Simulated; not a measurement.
# Ca on Pt(100): change of the work function

How does Ca on the hollow site change the work function of Pt(100) as the layer fills?

Calculated with an electronic-structure code; plane-wave DFT, r2SCAN, built-in PAW, in the first sound run; inputs show where later runs differ.

## Step 1: Starting point

The cell holds 4 atoms: 4 Pt. Its edges and angles: a = 2.772 Å, b = 2.772 Å, c = 23.880 Å, α = 90.0°, β = 90.0°, γ = 90.0°. Vacuum lies along c.

## Step 2: The clean slab

The bare slab comes first, as the zero from which every change is counted. The two lowest layers are held at bulk places and the upper ones relax. The dipole correction removes the false field that a one-sided slab makes across the periodic vacuum, so each face gets a flat vacuum level of its own.

The input, input.yaml:

```yaml
crystal:
  lattice:
    - [2.7718585823, 0.0, 0.0]
    - [0.0, 2.7718585823, 0.0]
    - [0.0, 0.0, 23.88]
  atoms:
    - { symbol: Pt, position: [0.5, 0.5, 0.3768844221] }
    - { symbol: Pt, position: [0.0, 0.0, 0.458961474] }
    - { symbol: Pt, position: [0.5, 0.5, 0.541038526] }
    - { symbol: Pt, position: [0.0, 0.0, 0.6231155779] }
kpoints:
  mp_grid: { grid: [11, 11, 1] }
hamiltonian:
  xc: r2scan
scf:
  occupations: { method: fermi_dirac, width: 0.1 }
  convergence: { dr2_threshold: 1.0e-08 }
efield:
  axis: 3
  dipole_correction: true
  ramp_position: 0.97
  ramp_width: 0.06
relax:
  f_tol: 0.02
  max_steps: 60
  constraints: [{ sites: [0, 1] }]
output:
  write_potential: true
  write_density: true
  volumetric_format: npy
```

The run is started by

```console
dft run input.yaml --threads 4 --pin off --max-ram 12288MiB --backend cpu --events-out ev --progress --plain --runs-dir out
```

Numbers of over 12 decimals in the logs are rounded to 6 here.

Output:

```text
Engine: dft, aarch64-unknown-linux-gnu
Pseudopotentials: kind: paw
Pseudopotential: Pt, paw, valence charge 18, recommended cutoff 500 eV (meta_gga), Pt.paw
Functional definition: r2SCAN
  parameter k0 = 0.174
  parameter k1 = 0.065
  parameter a1 = 4.9479
  exchange = r2scan_x(k0 = k0, k1 = k1, a1 = a1)
  correlation = r2scan_c
Crystal: 4 atoms, lattice volume = 183.475 Å³
Basis set: ecut = 500 eV, 4599 PW (Γ), exchange–correlation on 96×96×720 points (64 copies of the dense FFT grid, shifted against one another)
Bands: 44, of which v1, the nominal top of the filled ones, is band 36 counted from 1 (35 counted from 0)
Symmetry: 8 space group operations
k-points: 21 of 121
Non-local potential: Pt, projectors of the file, l = 0: 3, l = 1: 2, l = 2: 2, l = 3: 1
PAW form: soft (Blöchl's): semilocal exchange-correlation on the pseudo side does not see the compensation charge
PAW frozen core: Pt, regenerated for the run's functional (the file was generated under x = pbe(κ = 0.804, μ = 0.219515), c = pbe(β = 0.066725))
PAW one-centre angular grid: Pt, 590 points (default); XC on 160 Gauss nodes
Initial density: superposition of atomic densities (neutral atoms: chi_scale 0, normalization atom), corrected by the library's trained network
Initial wavefunctions: pseudopotential atomic-orbital guess
Functional: x = r2scan, c = r2scan; τ floored in thin density (d = 2e-4 eV/Å³)
SCF iter   1: F=—  HF=-50145.280905 eV  |F-HF|=—  |Δ(HF+E_count)|=         —  Δρ=1.07e-2  dr2=4.07e-1  dr2_τ=5.21e-2  ethr=1.77e-3  p=0.000 e·Å  D=8.17e-14 V/Å  ΔV_dip=-0.00 eV  dr2_dipole=1.24e-7  V_vac-E_F(+/−)=5.62/5.62 eV  ⟨swp⟩=8.0  Hψ=4217  notcnv=0  defer=8
efield: sawtooth ramp at fractional position 0.9700 (set: `efield.ramp_position`, or a place that a band, a saddle search or an elastic batch's reference lends), width 0.0600; the density the first Hamiltonian is built on has a dipole p = 0.000 e·Å; the dipole correction subtracts the counter field D = 8.17e-14 V/Å, which shifts the + side's vacuum level by -0.00 eV against the − side's; the planar-averaged density in the ramp window peaks in size at 4.8e-6 e/Å³
preconditioner: auto → LDOS  [metal: Δε(μ)=0.008 eV  Ē_g=7.891 eV  σ=0.100 eV  W_gap=0.02  n_scr=36 (ndim 8)  ℏωp=17.3 eV  f_vac=0.606  D(μ)=6.57/eV (n_scr^D=54)  β→1.0]
SCF iter   2: F=—  HF=-50145.328664 eV  |F-HF|=—  |Δ(HF+E_count)|=   4.78e-2  Δρ=8.08e-3  dr2=1.45e-1  dr2_τ=1.35e-2  ethr=5.66e-4  p=-0.000 e·Å  D=-5.49e-5 V/Å  ΔV_dip=0.00 eV  dr2_dipole=2.46e-7  V_vac-E_F(+/−)=5.68/5.68 eV  ⟨swp⟩=2.8  Hψ=1688  notcnv=0  defer=19
SCF iter   3: F=—  HF=-50145.302967 eV  |F-HF|=—  |Δ(HF+E_count)|=   2.57e-2  Δρ=2.58e-3  dr2=7.01e-2  dr2_τ=2.07e-3  ethr=2.01e-4  p=-0.000 e·Å  D=-1.72e-5 V/Å  ΔV_dip=0.00 eV  dr2_dipole=5.91e-9  V_vac-E_F(+/−)=5.67/5.67 eV  ⟨swp⟩=3.0  Hψ=2118  notcnv=0  defer=19
SCF iter   4: F=—  HF=-50145.299499 eV  |F-HF|=—  |Δ(HF+E_count)|=   3.47e-3  Δρ=1.83e-3  dr2=1.13e-2  dr2_τ=3.28e-4  ethr=9.73e-5  p=0.000 e·Å  D=3.03e-6 V/Å  ΔV_dip=-0.00 eV  dr2_dipole=5.15e-9  V_vac-E_F(+/−)=5.73/5.73 eV  ⟨swp⟩=1.9  Hψ=1048  notcnv=0  defer=19
SCF iter   5: F=—  HF=-50145.298493 eV  |F-HF|=—  |Δ(HF+E_count)|=   1.01e-3  Δρ=4.96e-4  dr2=1.09e-3  dr2_τ=1.72e-5  ethr=1.57e-5  p=0.000 e·Å  D=2.68e-6 V/Å  ΔV_dip=-0.00 eV  dr2_dipole=2.35e-9  V_vac-E_F(+/−)=5.72/5.72 eV  ⟨swp⟩=2.2  Hψ=1255  notcnv=0  defer=19
SCF iter   6: F=—  HF=-50145.298504 eV  |F-HF|=—  |Δ(HF+E_count)|=   1.12e-5  Δρ=1.01e-4  dr2=7.87e-5  dr2_τ=2.84e-6  ethr=1.51e-6  p=0.000 e·Å  D=3.18e-7 V/Å  ΔV_dip=-0.00 eV  dr2_dipole=2.64e-11  V_vac-E_F(+/−)=5.71/5.71 eV  ⟨swp⟩=2.1  Hψ=1404  notcnv=0  defer=19
SCF iter   7: F=—  HF=-50145.298497 eV  |F-HF|=—  |Δ(HF+E_count)|=   7.26e-6  Δρ=4.46e-5  dr2=3.27e-6  dr2_τ=3.84e-7  ethr=1.09e-7  p=0.000 e·Å  D=8.97e-7 V/Å  ΔV_dip=-0.00 eV  dr2_dipole=8.28e-11  V_vac-E_F(+/−)=5.71/5.71 eV  ⟨swp⟩=2.3  Hψ=1410  notcnv=0  defer=19
SCF iter   8: F=—  HF=-50145.298599 eV  |F-HF|=—  |Δ(HF+E_count)|=   1.03e-4  Δρ=1.59e-5  dr2=7.61e-7  dr2_τ=1.09e-7  ethr=4.54e-9  p=0.000 e·Å  D=4.40e-7 V/Å  ΔV_dip=-0.00 eV  dr2_dipole=7.58e-12  V_vac-E_F(+/−)=5.71/5.71 eV  ⟨swp⟩=3.4  Hψ=1936  notcnv=0  defer=19
SCF iter   9: F=—  HF=-50145.298599 eV  |F-HF|=—  |Δ(HF+E_count)|=   2.03e-8  Δρ=5.76e-6  dr2=8.82e-8  dr2_τ=3.96e-9  ethr=1.06e-9  p=0.000 e·Å  D=1.31e-7 V/Å  ΔV_dip=-0.00 eV  dr2_dipole=1.32e-12  V_vac-E_F(+/−)=5.71/5.71 eV  ⟨swp⟩=2.0  Hψ=1317  notcnv=0  defer=19
SCF iter  10: F=-50145.298599 eV  HF=-50145.298599 eV  |F-HF|=2.04e-9  |Δ(HF+E_count)|=   7.76e-9  Δρ=8.26e-7  dr2=1.17e-9  dr2_τ=5.37e-11  ethr=1.39e-11  p=0.000 e·Å  D=6.37e-8 V/Å  ΔV_dip=-0.00 eV  dr2_dipole=7.45e-15  V_vac-E_F(+/−)=5.71/5.71 eV  ⟨swp⟩=9.0  Hψ=7309  notcnv=0
SCF 1 converged in 10 iterations: F = -50145.298599 eV  dr2 = 1.17e-9
  greatest PAW one-centre occupation: 1.000 electrons in one spin orbital (limit 2), on the Pt atom at site 2 (counted from 0), in its partial waves of l = 0
relax step   1: F+E_penalty+E_count = -50145.29859924 eV  Δ(F+E_penalty+E_count) = +0.000e0 eV  max|allowed force component| = 2.408e-1 eV/Å  Δτ_max = 0.0000 Å  (10 SCF iters, accepted)
Initial density: handed on by an earlier stage of this run
Initial wavefunctions: those handed on with the density
iter 1 solved again at ethr=1.64e-3 eV; its pass at ethr=3.10e-3 eV (dr2=1.18e0 eV) is discarded
SCF iter   1: F=—  HF=-50144.949561 eV  |F-HF|=—  |Δ(HF+E_count)|=         —  Δρ=7.24e-3  dr2=1.12e0  dr2_τ=1.14e0  ethr=1.64e-3  p=0.000 e·Å  D=1.93e-7 V/Å  ΔV_dip=-0.00 eV  dr2_dipole=4.16e-1  V_vac-E_F(+/−)=5.65/5.65 eV  ⟨swp⟩=1.1  Hψ=3077  notcnv=0  defer=18
efield: sawtooth ramp at fractional position 0.9700 (set: `efield.ramp_position`, or a place that a band, a saddle search or an elastic batch's reference lends), width 0.0600; the density the first Hamiltonian is built on has a dipole p = 0.000 e·Å; the dipole correction subtracts the counter field D = 1.93e-7 V/Å, which shifts the + side's vacuum level by -0.00 eV against the − side's; the planar-averaged density in the ramp window peaks in size at 6.2e-6 e/Å³
preconditioner: auto → LDOS  [metal: Δε(μ)=0.019 eV  Ē_g=7.936 eV  σ=0.100 eV  W_gap=0.05  n_scr=36 (ndim 8)  ℏωp=17.3 eV  f_vac=0.611  D(μ)=6.08/eV (n_scr^D=46)  β→1.0]
SCF iter   2: F=—  HF=-50145.314760 eV  |F-HF|=—  |Δ(HF+E_count)|=   3.65e-1  Δρ=4.29e-3  dr2=1.47e-1  dr2_τ=9.42e-3  ethr=1.55e-3  p=0.014 e·Å  D=1.34e-2 V/Å  ΔV_dip=-0.32 eV  dr2_dipole=5.11e-2  V_vac-E_F(+/−)=5.41/5.73 eV  ⟨swp⟩=2.3  Hψ=1113  notcnv=0  defer=18
[...]
SCF iter   8: F=—  HF=-50145.302715 eV  |F-HF|=—  |Δ(HF+E_count)|=   1.13e-4  Δρ=6.82e-6  dr2=4.41e-7  dr2_τ=1.00e-8  ethr=3.26e-9  p=0.000 e·Å  D=3.29e-4 V/Å  ΔV_dip=-0.01 eV  dr2_dipole=1.22e-9  V_vac-E_F(+/−)=5.70/5.71 eV  ⟨swp⟩=2.0  Hψ=1187  notcnv=0  defer=19
SCF iter   9: F=—  HF=-50145.302715 eV  |F-HF|=—  |Δ(HF+E_count)|=   1.33e-8  Δρ=2.55e-6  dr2=2.63e-8  dr2_τ=1.50e-9  ethr=6.13e-10  p=0.000 e·Å  D=3.05e-4 V/Å  ΔV_dip=-0.01 eV  dr2_dipole=6.21e-13  V_vac-E_F(+/−)=5.70/5.71 eV  ⟨swp⟩=2.2  Hψ=1306  notcnv=0  defer=19
SCF iter  10: F=-50145.302715 eV  HF=-50145.302715 eV  |F-HF|=9.90e-10  |Δ(HF+E_count)|=   5.14e-9  Δρ=1.23e-6  dr2=3.94e-9  dr2_τ=2.27e-10  ethr=1.39e-11  p=0.000 e·Å  D=3.02e-4 V/Å  ΔV_dip=-0.01 eV  dr2_dipole=3.81e-13  V_vac-E_F(+/−)=5.70/5.71 eV  ⟨swp⟩=10.2  Hψ=6622  notcnv=0
SCF 3 converged in 10 iterations: F = -50145.302715 eV  dr2 = 3.94e-9
relax step   3: F+E_penalty+E_count = -50145.30271503 eV  Δ(F+E_penalty+E_count) = -4.116e-3 eV  max|allowed force component| = 1.659e-2 eV/Å  Δτ_max = 0.0374 Å  (10 SCF iters, accepted)
NSCF: frozen V_eff on 21 k-points
the band table was solved once a step of the walk had ended and its energy, with any forces and stress, was formed, with the checks that follow a solve (5227 applications of the Hamiltonian). They found nothing against the state; the energy, forces and stress were not computed again (output.eigenvalues in the input reference)
iter 1 solved again at ethr=5.34e-12 eV; its pass at ethr=3.10e-3 eV (dr2=3.84e-9 eV) is discarded
SCF iter   1: F=—  HF=-50145.302715 eV  |F-HF|=—  |Δ(HF+E_count)|=         —  Δρ=1.23e-6  dr2=3.94e-9  dr2_τ=2.27e-10  ethr=5.34e-12  p=0.000 e·Å  D=3.02e-4 V/Å  ΔV_dip=-0.01 eV  dr2_dipole=3.87e-13  V_vac-E_F(+/−)=5.70/5.71 eV  ⟨swp⟩=1.4  Hψ=3571  notcnv=0
efield: sawtooth ramp at fractional position 0.9700 (kept from the solve that this one continues, or follows in the run), width 0.0600; the density the first Hamiltonian is built on has a dipole p = 0.000 e·Å; the dipole correction subtracts the counter field D = 3.02e-4 V/Å, which shifts the + side's vacuum level by -0.01 eV against the − side's; the planar-averaged density in the ramp window peaks in size at 4.7e-6 e/Å³
preconditioner: auto → LDOS  [metal: Δε(μ)=0.012 eV  Ē_g=7.962 eV  σ=0.100 eV  W_gap=0.03  n_scr=36 (ndim 8)  ℏωp=17.3 eV  f_vac=0.609  D(μ)=6.25/eV (n_scr^D=46)  β→1.0]
iter 2 met the thresholds in force, and the SCF goes on: an eigenvalue changes by 6.47 meV, over its tolerance of 3.16 meV (output.eigenvalues, Limitations)
SCF iter   2: F=-50145.302715 eV  HF=-50145.302715 eV  |F-HF|=1.76e-9  |Δ(HF+E_count)|=   3.17e-9  Δρ=7.02e-7  dr2=2.90e-9  dr2_τ=7.83e-11  ethr=5.34e-12  p=0.000 e·Å  D=3.00e-4 V/Å  ΔV_dip=-0.01 eV  dr2_dipole=3.50e-11  V_vac-E_F(+/−)=5.70/5.71 eV  ⟨swp⟩=9.5  Hψ=6211  notcnv=0
iter 3 met the thresholds in force, and the SCF goes on: an eigenvalue changes by 6.20 meV, over its tolerance of 3.16 meV (output.eigenvalues, Limitations)
SCF iter   3: F=-50145.302715 eV  HF=-50145.302715 eV  |F-HF|=9.46e-11  |Δ(HF+E_count)|=  3.93e-10  Δρ=4.48e-7  dr2=9.29e-10  dr2_τ=2.43e-11  ethr=4.03e-12  p=0.000 e·Å  D=3.00e-4 V/Å  ΔV_dip=-0.01 eV  dr2_dipole=2.28e-12  V_vac-E_F(+/−)=5.70/5.71 eV  ⟨swp⟩=7.0  Hψ=6113  notcnv=0
Mixer restart at iter 3: flushing history
SCF iter   4: F=-50145.302714 eV  HF=-50145.302715 eV  |F-HF|=9.92e-7  |Δ(HF+E_count)|=   1.42e-8  Δρ=6.03e-6  dr2=7.78e-7  dr2_τ=9.27e-9  ethr=1.29e-12  p=0.000 e·Å  D=3.02e-4 V/Å  ΔV_dip=-0.01 eV  dr2_dipole=2.25e-7  V_vac-E_F(+/−)=5.70/5.71 eV  ⟨swp⟩=3.0  Hψ=1966  notcnv=0  κ⁻¹=1.0e0(r=1)
SCF iter   5: F=-50145.302715 eV  HF=-50145.302715 eV  |F-HF|=3.79e-7  |Δ(HF+E_count)|=   6.87e-9  Δρ=3.58e-6  dr2=2.75e-7  dr2_τ=3.33e-9  ethr=1.29e-12  p=0.000 e·Å  D=2.92e-4 V/Å  ΔV_dip=-0.01 eV  dr2_dipole=1.08e-7  V_vac-E_F(+/−)=5.70/5.71 eV  ⟨swp⟩=2.2  Hψ=1389  notcnv=0  κ⁻¹=1.1e-2(r=2)
SCF iter   6: F=-50145.302715 eV  HF=-50145.302715 eV  |F-HF|=3.97e-9  |Δ(HF+E_count)|=   6.32e-9  Δρ=6.03e-7  dr2=4.06e-9  dr2_τ=9.19e-11  ethr=1.29e-12  p=0.000 e·Å  D=3.00e-4 V/Å  ΔV_dip=-0.01 eV  dr2_dipole=1.60e-10  V_vac-E_F(+/−)=5.70/5.71 eV  ⟨swp⟩=7.4  Hψ=6334  notcnv=0
SCF 4 converged in 6 iterations: F = -50145.302715 eV  dr2 = 4.06e-9
NSCF: frozen V_eff on 21 k-points
the band table was solved once a step of the walk had ended and its energy, with any forces and stress, was formed, with the checks that follow a solve (4189 applications of the Hamiltonian). They found nothing against the state; the energy, forces and stress were not computed again (output.eigenvalues in the input reference)
WARN: The output density's exchange-correlation potential varies sharply where the density is thin. Do not read a vacuum level from v_tot or v_xc, or from such a field of the output density. On a cell that repeats whose density bears no net charge and no dipole along the vacuum's axis use v_es (v_loc + v_h of the components); under efield.dipole_correction with no amplitude use v_es + v_field, which holds any externa [...]
SCF converged after 6 iterations
an eigenvalue changed by more than its tolerance at an iteration that met the thresholds in force, so the SCF went on 2 times, its first undamped step at iteration 3: the last check found none over its tolerance
Free energy (F): -50145.302715 eV
Harris-Foulkes:  -50145.302715 eV  (|F-HF|=3.97e-9)
Internal energy: -50145.100258 eV  (E = F + TS)
E sigma→0 (E₀):  -50145.201486 eV
Entropy (-TS):   -0.202457 eV (-50.614 meV/atom)
Fermi energy:    3.733089 eV
Dipole field:    D = 0.000282 V/Å  (p = 0.000286 e·Å, saw-weighted, corrected)
Work function:   Φ+ = 5.7040 eV   Φ− = 5.7108 eV
Levels:          The Fermi level and band energies are counted from a zero that moves with the ramp; work functions are not
--- Per-component energies (eV) ---
  E_band       = -1957.392573
  E_kinetic    = 2548.764040
  E_local      = -118154.029913  (includes V_loc(G=0)·N_el)
  E_nonlocal   = 810.030860
  E_hartree    = 57644.756554
  E_xc         = -997.419133
  E_vxc        = -1346.171264  (∫ρ·V_xc dr)
  E_paw        = -37920.263556  (= ΣΔE_a)
  E_vpaw       = -1191.993066  (= ΣTr[D̂ρ^β])
  E_aug_tail   = 0.000597  (compensation charges beyond the density's cutoff)
  E_vtau       = 86.478248  (kinetic-family band-sum trace: ∫τ·v_τ [+ j·A + Jᵃ·Aᵃ] dr)
  E_efield     = 0.000000  (sawtooth field / dipole correction)
  E_vefield    = 0.000199  (∫n·V_field dr)
  E_ewald      = 45923.986270
  E_core_change = -0.925978  (= ΣΔE_core)
  E_smearing   = -0.202457  (= −TS)
  E_closure    = 0.000000  (closes the sum)
  Σ components = -50145.302715   (vs F -50145.302715, Δ=0.00e0)
--- Forces (eV/Å), atoms counted from 1 ---
  atom   1  Pt     0.00000000     0.00000000     0.23083973
  atom   2  Pt     0.00000000     0.00000000    -0.23026354
  atom   3  Pt    -0.00000000     0.00000000    -0.01658809
  atom   4  Pt     0.00000000     0.00000000     0.01600565
  max |Σ_I F_I| component: 6.24e-6 eV/Å
--- Band table (eV; the first three rows and the last of 21) ---
  k-point 0: bands = [... 32 lower, 2.8555, 3.0118, 3.0118, 3.6147, 3.8175, 4.0223, 4.0223, 4.1416, ... 4 higher]
  k-point 1: bands = [... 32 lower, 2.4292, 2.5374, 3.2798, 3.4178, 3.4412, 3.6968, 4.0829, 4.8041, ... 4 higher]
  k-point 2: bands = [... 32 lower, 2.1425, 2.2702, 3.1132, 3.1691, 3.4090, 3.7127, 4.0552, 5.8648, ... 4 higher]
  k-point 20: bands = [... 32 lower, 3.9182, 4.0754, 4.5837, 4.7080, 6.6080, 7.7961, 9.2542, 10.5776, ... 4 higher]
--- Relaxed structure (3 steps of the walk, 2 accepted, 0 SCFs on fresh bases) ---
  F+E_penalty+E_count = -50145.30271503 eV   max|allowed force component| = 1.659e-2 eV/Å
  atoms:
    - { symbol: Pt, position: [0.5, 0.5, 0.3768844221] }
    - { symbol: Pt, position: [0.0, 0.0, 0.458961474] }
    - { symbol: Pt, position: [0.5, 0.5, 0.540967] }
    - { symbol: Pt, position: [0, 0.0, 0.621551] }
```

Elapsed: 36 s, on 4 threads of Arm Neoverse V2, shared host; peak memory 0.93 GiB.

Relaxation path:

| step | energy less that of the first step (eV) | largest force component (eV/Å) |
| --- | --- | --- |
| 1 | 0.0000 | 0.2408 |
| 2 | 0.0016 | 0.3054 |
| 3 | -0.0041 | 0.0166 |

Relaxation step 2 was tried and not accepted.

The run keeps the 8 symmetry operations that it works with, so distortions that break them were not tested.

The atoms that moved most (Å):

| atom | dx | dy | dz | length |
| --- | --- | --- | --- | --- |
| Pt4 | 0.000 | 0.000 | -0.037 | 0.037 |

This step gave:

| Property | Result |
| --- | --- |
| energy at zero smearing | -50145.2015 eV |
| work function, upper face | 5.704 eV |
| dipole along the normal | 2.86e-4 e·Å |

Running mean over 1.96 Å of the planar mean; the ramp of the sawtooth is left out. Table of electron's electrostatic potential energy less the Fermi level by z:

| z (Å) | electron's electrostatic potential energy less the Fermi level (eV) |
| --- | --- |
| 3.0 | 5.71 |
| 3.5 | 5.71 |
| 4.0 | 5.71 |
| 4.5 | 5.71 |
| 5.0 | 5.71 |
| 5.5 | 5.70 |
| 6.0 | 5.67 |
| 6.5 | 5.55 |
| 7.0 | 5.04 |
| 7.5 | 2.70 |
| 8.0 | -2.85 |
| 8.5 | -8.55 |
| 9.0 | -11.0 |
| 9.5 | -11.6 |
| 10.0 | -11.7 |
| 10.5 | -11.9 |
| 11.0 | -12.0 |
| 11.5 | -12.0 |
| 12.0 | -12.1 |
| 12.5 | -12.1 |
| 13.0 | -12.1 |
| 13.5 | -12.2 |
| 14.0 | -12.2 |
| 14.5 | -11.7 |
| 15.0 | -10.7 |
| 15.5 | -7.05 |
| 16.0 | -0.897 |
| 16.5 | 3.79 |
| 17.0 | 5.28 |
| 17.5 | 5.60 |
| 18.0 | 5.68 |
| 18.5 | 5.70 |
| 19.0 | 5.70 |
| 19.5 | 5.70 |
| 20.0 | 5.70 |
| 20.5 | 5.70 |

The relaxation took 3 steps and lowered the energy by 0.0041 eV; the largest force on the free atoms ends at 0.017 eV/Å.

The work function of the upper face is 5.70 eV.

[end of part 1 of 6]

[Logs are printed without paths, hosts, clocks, repeated set-up lines and the standing remarks that a program may print on its own settings, such as how far it seeks lower states.]

[Hosts, paths, dates, database ids (printed as entryN), source tags and the programs' standing remarks are cut or masked in the printed files.]

[Maps of the electrostatic potential energy from the program leave out the sawtooth potential of an applied field or a dipole correction, so their vacuum need not be flat; planar profiles and work functions include it.]
